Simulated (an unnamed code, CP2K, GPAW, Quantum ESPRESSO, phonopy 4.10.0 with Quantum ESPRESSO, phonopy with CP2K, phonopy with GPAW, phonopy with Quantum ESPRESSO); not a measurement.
# SiTe2 (P-3m1): frozen phonons in the unit cell

Wanted: relaxed cell and Γ modes of SiTe2 (P-3m1), from more than one program.

Main program and level: Quantum ESPRESSO 7.5; DFT LDA, plane waves, GBRV ultrasoft pseudopotentials (first level).

## Step 1: The starting structure

The cell holds 3 atoms: 1 Si and 2 Te. Cell: a = 3.680 Å, b = 3.680 Å, c = 20.000 Å, α = 90.0°, β = 90.0°, γ = 120.0°. Vacuum lies along c.

Coordinates:

```cif
data_structure
_symmetry_space_group_name_H-M 'P 1'
_symmetry_Int_Tables_number 1
_cell_length_a 3.6800
_cell_length_b 3.6800
_cell_length_c 20.0000
_cell_angle_alpha 90.000
_cell_angle_beta 90.000
_cell_angle_gamma 120.000
_cell_volume 234.56
loop_
_atom_site_label
_atom_site_type_symbol
_atom_site_fract_x
_atom_site_fract_y
_atom_site_fract_z
_atom_site_occupancy
Si1 Si 0.00000 0.00000 0.50000 1
Te2 Te 0.33333 0.66667 0.58280 1
Te3 Te 0.66667 0.33333 0.41720 1
```

## Step 2: A first look

A cheap run with smearing and empty bands tells whether the crystal has a gap, which sets the smearing width and the k meshes later on.

This step: DFT LDA, scalar-relativistic, plane waves, PAW; PAW set soft_1 (unnamed code).

Contents of input.yaml:

```yaml
crystal:
  lattice:
    - [3.68, 0.0, 0.0]
    - [-1.84, 3.18697, 0.0]
    - [0.0, 0.0, 20.0]
  atoms:
    - { symbol: Si, position: [0.0, 0.0, 0.5] }
    - { symbol: Te, position: [0.333333, 0.666667, 0.5828] }
    - { symbol: Te, position: [0.666667, 0.333333, 0.4172] }
kpoints:
  mp_grid: { grid: [6, 6, 1] }
hamiltonian:
  xc: lda
  pseudopotentials: { kind: paw, paw: { folder: soft_1 }, xc_functional: pbe }
scf:
  occupations: { method: gaussian, width: 0.1 }
output:
  forces: true
  stress: true
  eigenvalues: true
```

Command:

```console
$ dft run input.yaml --threads 2 --pin off --max-ram 5120MiB --backend cpu --events-out ev --progress --plain --runs-dir out
```

Numbers of over 12 decimals in the logs are rounded to 6 here.

The program printed:

```text
Warning: the atoms were moved onto the symmetric positions of the space group found under crystal.symmetry.tolerance 1.0e-5 (fractional; no operation is sought that the atoms, as they stand in a round, miss by more than twice it, and no atom is moved by as much as it), and the run uses the moved positions. Before a round's move an operation carried an atom to 3.68e-6 Å from where it should land, the largest such dist [...]
Engine: dft, x86_64-unknown-linux-gnu
Pseudopotentials: kind: paw
Pseudopotential: Si, paw, valence charge 4, recommended cutoff 420 eV (normal), soft_1/Si.paw
Pseudopotential: Te, paw, valence charge 16, recommended cutoff 420 eV (normal), soft_1/Te.paw
Functional definition: SPW92
  exchange = slater_x
  correlation = pw_c
Crystal: 3 atoms, lattice volume = 234.561 Å³
Basis set: ecut = 420 eV, 4603 PW (Γ)
Bands: 22, of which v1, the nominal top of the filled ones, is band 18 counted from 1 (17 counted from 0)
[...]
E_core_change = 1.441615  (= ΣΔE_core)
  E_smearing   = -0.007729  (= −TS)
  E_closure    = -0.000000  (closes the sum)
  Σ components = -14262.972008   (vs F -14262.972008, Δ=0.00e0)
--- Forces (eV/Å), atoms counted from 1 ---
  atom   1  Si    -0.00000000     0.00000000     0.00000000
  atom   2  Te    -0.00000000    -0.00000000    -0.25965276
  atom   3  Te     0.00000000     0.00000000     0.25965276
  max |Σ_I F_I| component: 1.16e-18 eV/Å
--- Stress (GPa, compression-positive) ---
        0.121353      -0.000000      -0.000000
       -0.000000       0.121353       0.000000
       -0.000000       0.000000      -0.586799
  P = ⅓ Tr σ = -0.1147 GPa (-1.147 kbar)
--- Band table (eV; the first three rows and the last of 7) ---
  k-point 0: bands = [... 14 lower, -0.4757, -0.4757, 0.0747, 0.0747, 1.4331, 3.2605, 3.2709, 3.2709]
  k-point 1: bands = [... 14 lower, -2.3339, -1.5772, -1.4834, 0.1615, 1.6165, 3.0417, 3.7563, 4.2002]
  k-point 2: bands = [... 14 lower, -3.5955, -2.4566, -1.7314, -0.4181, -0.0937, 3.1825, 3.3547, 4.2808]
  k-point 6: bands = [... 14 lower, -4.8636, -4.7786, -1.8538, -1.8538, 0.1649, 3.6703, 3.6703, 4.2131]
[key lines of the parts left out:]
SCF converged after 7 iterations
Free energy (F): -14262.972008 eV
Fermi energy:    -0.032247 eV
```

Run time: 1.3 s. Hardware: 2 threads of Intel Xeon at 2.60GHz (Ice Lake), shared host; peak memory 0.46 GiB.

Numbers from this step:

- gap on the k-mesh: 0 eV
- area per atom: 3.909 Å²

No gap opens on this mesh, so smearing is kept.

## Step 3: The level's own cell, Quantum ESPRESSO LDA

A level has its own equilibrium cell, which is sought here; levels that aren't relaxed below take the first one's cell. Plane waves with GBRV ultrasoft potentials: the basis doesn't move with the atoms and converges with the cutoff.

This step: DFT LDA, plane waves, GBRV ultrasoft pseudopotentials (Quantum ESPRESSO 7.5).

Contents of relax.py:

```python
import os
import numpy as np
from ase.io import read, write
from ase.calculators.espresso import Espresso, EspressoProfile
from ase.constraints import FixSymmetry
from ase.optimize import BFGS
from ase.filters import FrechetCellFilter

def calculator(label):
    return Espresso(profile=EspressoProfile(command='mpirun -n 2 pw.x -nk 2', pseudo_dir=os.path.abspath('pseudo')), directory=label,
                    pseudopotentials={'Si': 'Si.upf', 'Te': 'Te.upf'}, kpts=(15, 15, 1),
                    input_data=dict(ecutwfc=54.0, ecutrho=324.0, occupations='smearing', smearing='fd', degauss=0.00735, conv_thr=1e-10,
                                    mixing_beta=0.7, electron_maxstep=200, tprnfor=True, tstress=True))

atoms = read('POSCAR')
atoms.set_constraint(FixSymmetry(atoms, symprec=1e-3))
atoms.calc = calculator('relax')
opt = BFGS(FrechetCellFilter(atoms, mask=[1, 1, 0, 0, 0, 1]), trajectory='relax.traj')
if not opt.run(fmax=0.002, steps=80):
    raise RuntimeError('relaxation not converged')
print('cell', atoms.cell.cellpar().round(4), 'volume per atom', round(atoms.get_volume() / len(atoms), 4))
```

Contents of POSCAR:

```
Si Te
 1.0000000000000000
     3.6800000000000002    0.0000000000000000    0.0000000000000000
    -1.8400000000000001    3.1869700000000001    0.0000000000000000
     0.0000000000000000    0.0000000000000000   20.0000000000000000
 Si  Te 
   1   2
Direct
  0.0000000000000000  0.0000000000000000  0.5000000000000000
  0.3333329999999999  0.6666669999999999  0.5828000000000000
  0.6666670000000000  0.3333330000000000  0.4172000000000001
```

Command:

```console
$ python relax.py
```

The program printed:

```text
[clock times left out]
Step          Energy          fmax
BFGS:    0     -853.001510        0.315176
BFGS:    1     -853.005128        0.281529
BFGS:    2     -853.020851        0.059643
BFGS:    3     -853.021061        0.053024
BFGS:    4     -853.021281        0.033527
BFGS:    5     -853.021389        0.008579
BFGS:    6     -853.021414        0.002529
BFGS:    7     -853.021414        0.000319
cell [  3.7207   3.7207  20.      90.      90.     120.    ] volume per atom 79.9278
```

Relaxation path:

```tsv
step	energy less that of the first step (eV)	largest force (eV/Å)	volume (Å³)
1	0.0000	0.3152	234.56
2	-0.0036	0.2815	234.97
3	-0.0193	0.0596	239.05
4	-0.0196	0.0312	238.97
5	-0.0198	0.0059	239.18
6	-0.0199	0.0056	239.59
7	-0.0199	0.0025	239.76
8	-0.0199	0.0003	239.78
```

```tsv
cell as run	before	after	change
a (Å)	3.680	3.721	+1.1 %
b (Å)	3.680	3.721	+1.1 %
```

The atoms that moved most (Å, along periodic axes as changes of fractional coordinates times the final cell, across vacuum about the mean position):

```tsv
atom	dx	dy	dz	length
Te2	0.000	0.000	-0.043	0.043
Te3	0.000	0.000	0.043	0.043
```

The relaxed structure:

```xyz
3
Lattice="3.7207 0.0000 0.0000 -1.8604 3.2223 0.0000 0.0000 0.0000 20.0000" Properties=species:S:1:pos:R:3
Si    0.0000    0.0000   10.0000
Te    0.0000    2.1482   11.6134
Te    1.8604    1.0741    8.3866
```

Worked out from the results:

- area per atom: 3.996 Å²

The cutoff is raised for this step, since the stress converges more slowly than the forces and a low one would shrink the cell.

## Step 4: Forces on displaced atoms, Quantum ESPRESSO LDA (own cell)

At the zone centre all cells move alike, so single atoms of the unit cell are moved, by 0.02 Å along the few directions that symmetry leaves unlike. In this tall cell the chosen directions point almost along c, so the in-plane shifts are only some thousandths of an Å and the in-plane and shear modes carry more noise.

Contents of forces.py:

```python
import os
import numpy as np
from ase.io import read, write
from ase.calculators.espresso import Espresso, EspressoProfile
from glob import glob

def calculator(label):
    return Espresso(profile=EspressoProfile(command='mpirun -n 2 pw.x -nk 2', pseudo_dir=os.path.abspath('pseudo')), directory=label,
                    pseudopotentials={'Si': 'Si.upf', 'Te': 'Te.upf'}, kpts=(15, 15, 1),
                    input_data=dict(ecutwfc=40.0, ecutrho=240.0, occupations='smearing', smearing='fd', degauss=0.00735, conv_thr=1e-10,
                                    mixing_beta=0.7, electron_maxstep=200, tprnfor=True, tstress=False))

forces = []
for name in sorted(glob('POSCAR-*')):
    atoms = read(name, format='vasp')
    atoms.calc = calculator(name.replace('POSCAR', 'disp'))
    forces.append(atoms.get_forces())
    print(name, 'energy', round(atoms.get_potential_energy(), 6), 'eV  largest force', round(float(abs(forces[-1]).max()), 5), 'eV/A', flush=True)
np.save('forces.npy', np.array(forces))
```

Contents of POSCAR:

```
Si Te
 1.0000000000000000
     3.7207391107075098    0.0000000000000000    0.0000000000000000
    -1.8603695803537554    3.2222545762932673    0.0000000000000000
     0.0000000000000000    0.0000000000000000   20.0000000000000000
 Si  Te 
   1   2
Direct
  0.0000000000000000  0.0000000000000000  0.5000000000000000
  0.3333333333333333  0.6666666666666666  0.5806707000000000
  0.6666666666666666  0.3333333333333333  0.4193293000000001
```

Contents of displace.py:

```python
import phonopy
from phonopy.interface.calculator import read_crystal_structure, write_supercells_with_displacements

cell, info = read_crystal_structure('POSCAR', interface_mode='vasp')
ph = phonopy.Phonopy(cell, supercell_matrix=[1, 1, 1], primitive_matrix='P')
ph.generate_displacements(distance=0.02)
write_supercells_with_displacements('vasp', ph.supercell, ph.supercells_with_displacements)
ph.save('phonopy_disp.yaml')
print(len(ph.supercells_with_displacements), 'displaced supercells of', len(ph.supercell), 'atoms')
```

Command:

```console
$ python displace.py
$ python forces.py
```

The program printed:

```text
POSCAR-001 energy -853.019084 eV  largest force 0.17162 eV/A
POSCAR-002 energy -853.019328 eV  largest force 0.14003 eV/A
POSCAR-003 energy -853.019264 eV  largest force 0.14798 eV/A
```

The largest force components lie between 0.14 and 0.17 eV/Å. The forces are taken at 40 Ry, well under the cutoff of the relaxation, so they carry a larger basis error.

## Step 5: From forces to phonons, Quantum ESPRESSO LDA (own cell)

Forces over shifts give the constants, symmetry fills in the rest, and the drift of the forces is removed so that the acoustic modes vanish at Γ.

Contents of phonons.py:

```python
import numpy as np
import phonopy

ph = phonopy.load('phonopy_disp.yaml', produce_fc=False, is_nac=False)
f = np.load('forces.npy')
ph.forces = f - f.mean(axis=1, keepdims=True)
ph.produce_force_constants()
ph.symmetrize_force_constants()
ph.run_qpoints([[0, 0, 0]])
print('THz', np.round(ph.qpoints.frequencies[0], 3))
ph.set_irreps([0, 0, 0], degeneracy_tolerance=0.05)
ph.show_irreps()
```

Command:

```console
$ python phonons.py
```

The program printed:

```text
THz [-0.     0.     0.     2.539  2.539  4.44   6.389  6.389  9.179]

-------------------------------
  Irreducible representations
-------------------------------
q-point: [0. 0. 0.]
Point group: -3m
Point group at q-point: -3m

Original rotation matrices:

     1         2         3         4         5         6
 --------  --------  --------  --------  --------  --------
  1  0  0  -1  0  0   0 -1  0   0  1  0  -1  1  0   1 -1  0
  0  1  0   0 -1  0   1 -1  0  -1  1  0  -1  0  0   1  0  0
  0  0  1   0  0 -1   0  0  1   0  0 -1   0  0  1   0  0 -1

     7         8         9        10        11        12
 --------  --------  --------  --------  --------  --------
  0  1  0   0 -1  0   1 -1  0  -1  1  0  -1  0  0   1  0  0
  1  0  0  -1  0  0   0 -1  0   0  1  0  -1  1  0   1 -1  0
  0  0 -1   0  0  1   0  0 -1   0  0  1   0  0 -1   0  0  1

Transformation matrix:

 1.000  0.000  0.000
 0.000  1.000  0.000
 0.000  0.000  1.000

Rotation matrices after transformation matrix:

     E         i        C3        S6        C3        S6
 --------  --------  --------  --------  --------  --------
  1  0  0  -1  0  0   0 -1  0   0  1  0  -1  1  0   1 -1  0
  0  1  0   0 -1  0   1 -1  0  -1  1  0  -1  0  0   1  0  0
  0  0  1   0  0 -1   0  0  1   0  0 -1   0  0  1   0  0 -1

    C2'       sgd       C2'       sgd       C2'       sgd
 --------  --------  --------  --------  --------  --------
  0  1  0   0 -1  0   1 -1  0  -1  1  0  -1  0  0   1  0  0
  1  0  0  -1  0  0   0 -1  0   0  1  0  -1  1  0   1 -1  0
  0  0 -1   0  0  1   0  0 -1   0  0  1   0  0 -1   0  0  1

Character table:

  1 (  -0.000): Not found. Try adjusting tolerance value in IRREPS.
    ( 3,   0.0) ( 3, 180.0) ( 0,   0.0) ( 0,   0.0) ( 0,   0.0) ( 0,   0.0)
    ( 1, 180.0) ( 1,   0.0) ( 1, 180.0) ( 1,   0.0) ( 1, 180.0) ( 1,   0.0)

  4 (   2.539): Eg
    ( 2,   0.0) ( 2,   0.0) ( 1, 180.0) ( 1, 180.0) ( 1, 180.0) ( 1, 180.0)
    ( 0,   0.0) ( 0,   0.0) ( 0,   0.0) ( 0,   0.0) ( 0,   0.0) ( 0,   0.0)

  6 (   4.440): A1g
    ( 1,   0.0) ( 1,   0.0) ( 1,   0.0) ( 1,   0.0) ( 1,   0.0) ( 1,   0.0)
    ( 1,   0.0) ( 1,   0.0) ( 1,   0.0) ( 1,   0.0) ( 1,   0.0) ( 1,   0.0)

  7 (   6.389): Eu
    ( 2,   0.0) ( 2, 180.0) ( 1, 180.0) ( 1,   0.0) ( 1, 180.0) ( 1,   0.0)
    ( 0,   0.0) ( 0,   0.0) ( 0,   0.0) ( 0,   0.0) ( 0,   0.0) ( 0,   0.0)

  9 (   9.179): A2u
    ( 1,   0.0) ( 1, 180.0) ( 1,   0.0) ( 1, 180.0) ( 1,   0.0) ( 1, 180.0)
    ( 1, 180.0) ( 1,   0.0) ( 1, 180.0) ( 1,   0.0) ( 1, 180.0) ( 1,   0.0)
```

Worked out from the results:

| Quantity | Value |
| --- | --- |
| highest optical zone-centre mode (no LO-TO term) | 306.2 cm⁻¹ |
| lowest optical zone-centre mode | 84.7 cm⁻¹ |

No LO-TO term; unit eigenvectors of the mass-weighted matrix. The modes at Γ (shares of kinetic energy by element, %):

```tsv
mode	frequency (cm⁻¹)	Si %	Te %
1	0.0	10	90
2	0.0	10	90
3	0.0	10	90
4	84.7	0	100
5	84.7	0	100
6	148.1	0	100
7	213.1	90	10
8	213.1	90	10
9	306.2	90	10
```

Displacements in mode 5 (84.7 cm⁻¹), the largest set to 1:
```
Si1  0.00  0.00  0.00
Te2  0.01 -1.00  0.00
Te3 -0.01  1.00  0.00
```

Displacements in mode 9 (306.2 cm⁻¹), the largest set to 1:
```
Si1  0.00  0.00  1.00
Te2  0.00  0.00 -0.11
Te3  0.00  0.00 -0.11
```

The lowest optical mode at Γ lies at 85 cm⁻¹.

## Step 6: Relaxing the cell, GPAW LDA

A level has its own equilibrium cell, which is sought here; levels that aren't relaxed below take the first one's cell. Plane waves don't move with the atoms and converge with the cutoff; the PAW setups add fixed atomic parts.

This step: DFT LDA, scalar-relativistic, plane waves, GPAW PAW setups (GPAW 26.7.0).

Contents of relax.py:

```python
import os
import numpy as np
from ase.io import read, write
from gpaw import GPAW, PW, FermiDirac
from ase.constraints import FixSymmetry
from ase.optimize import BFGS
from ase.filters import FrechetCellFilter

def calculator(label):
    return GPAW(mode=PW(650), xc='LDA', kpts={'size': (15, 15, 1), 'gamma': True}, occupations=FermiDirac(0.1),
                convergence={'forces': 1e-4, 'density': 1e-7}, maxiter=200, txt=label + '.txt')

atoms = read('POSCAR')
atoms.set_constraint(FixSymmetry(atoms, symprec=1e-3))
atoms.calc = calculator('relax')
opt = BFGS(FrechetCellFilter(atoms, mask=[1, 1, 0, 0, 0, 1]), trajectory='relax.traj')
if not opt.run(fmax=0.002, steps=80):
    raise RuntimeError('relaxation not converged')
print('cell', atoms.cell.cellpar().round(4), 'volume per atom', round(atoms.get_volume() / len(atoms), 4))
```

POSCAR is that of step 4.

Command:

```console
$ mpirun -n 2 gpaw python relax.py
```

The program printed:

```text
[clock times left out]
Step          Energy          fmax
BFGS:    0      -13.511974        0.085133
BFGS:    1      -13.512280        0.070951
BFGS:    2      -13.512900        0.007894
BFGS:    3      -13.512903        0.006560
BFGS:    4      -13.512912        0.001986
cell [  3.7114   3.7114  20.      90.      90.     120.    ] volume per atom 79.5279
cell [  3.7114   3.7114  20.      90.      90.     120.    ] volume per atom 79.5279
```

Relaxation path:

```tsv
step	energy less that of the first step (eV)	largest force (eV/Å)	volume (Å³)
1	0.0000	0.0676	239.78
2	-0.0003	0.0541	239.59
3	-0.0009	0.0079	238.69
4	-0.0009	0.0066	238.68
5	-0.0009	0.0006	238.58
```

```tsv
cell as run	before	after	change
a (Å)	3.721	3.711	-0.3 %
b (Å)	3.721	3.711	-0.3 %
```

The relaxed structure:

```
Si Te
1.0
     3.71142    0.00000    0.00000
    -1.85571    3.21418    0.00000
     0.00000    0.00000   20.00000
Si Te
1 2
Direct
  0.00000 0.00000 0.50000
  0.33333 0.66667 0.58046
  0.66667 0.33333 0.41954
```

Numbers from this step:

| Item | Value |
| --- | --- |
| area per atom | 3.976 Å² |

The cutoff is raised for this step, since the stress converges more slowly than the forces and a low one would shrink the cell.

## Step 7: Displaced cells, GPAW LDA (own cell)

In this tall cell the chosen directions point almost along c, so the in-plane shifts are only some thousandths of an Å and the in-plane and shear modes carry more noise.

Contents of forces.py:

```python
import os
import numpy as np
from ase.io import read, write
from gpaw import GPAW, PW, FermiDirac
from glob import glob
from ase.parallel import parprint, world

def calculator(label):
    return GPAW(mode=PW(500), xc='LDA', kpts={'size': (15, 15, 1), 'gamma': True}, occupations=FermiDirac(0.1),
                convergence={'forces': 1e-4, 'density': 1e-7}, maxiter=200, txt=label + '.txt')

forces = []
for name in sorted(glob('POSCAR-*')):
    atoms = read(name, format='vasp')
    atoms.calc = calculator(name.replace('POSCAR', 'disp'))
    forces.append(atoms.get_forces())
    parprint(name, 'energy', round(atoms.get_potential_energy(), 6), 'eV  largest force', round(float(abs(forces[-1]).max()), 5), 'eV/A', flush=True)
if world.rank == 0:
    np.save('forces.npy', np.array(forces))
```

Contents of POSCAR:

```
Si Te
 1.0000000000000000
     3.7114198398899618    0.0000000000000000    0.0000000000000000
    -1.8557099199449807    3.2141838654542800    0.0000000000000000
     0.0000000000000000    0.0000000000000000   20.0000000000000000
 Si  Te 
   1   2
Direct
  0.0000000000000000  0.0000000000000000  0.5000000000000000
  0.3333333333333333  0.6666666666666665  0.5804579000000000
  0.6666666666666667  0.3333333333333333  0.4195421000000000
```

displace.py is that of step 4.

Command:

```console
$ python displace.py
$ mpirun -n 2 gpaw python forces.py
```

The program printed:

```text
POSCAR-001 energy -13.483242 eV  largest force 0.1745 eV/A
POSCAR-002 energy -13.483345 eV  largest force 0.1409 eV/A
POSCAR-003 energy -13.483684 eV  largest force 0.14933 eV/A
```

Numbers from this step:

| Quantity | Value |
| --- | --- |
| net force left over, by displaced cell | 0, 0, 0 eV/Å |

The largest force components lie between 0.14 and 0.17 eV/Å.

[end of part 1 of 2]

[Host names and launcher messages were left out of these logs when they were recorded.]

[Logs are printed without paths, hosts, clocks, repeated set-up lines and the standing remarks that a program may print on its own settings, such as how far it seeks lower states.]

[Hosts, paths, dates, database ids (printed as entryN), source tags and the programs' standing remarks are cut or masked in the printed files.]
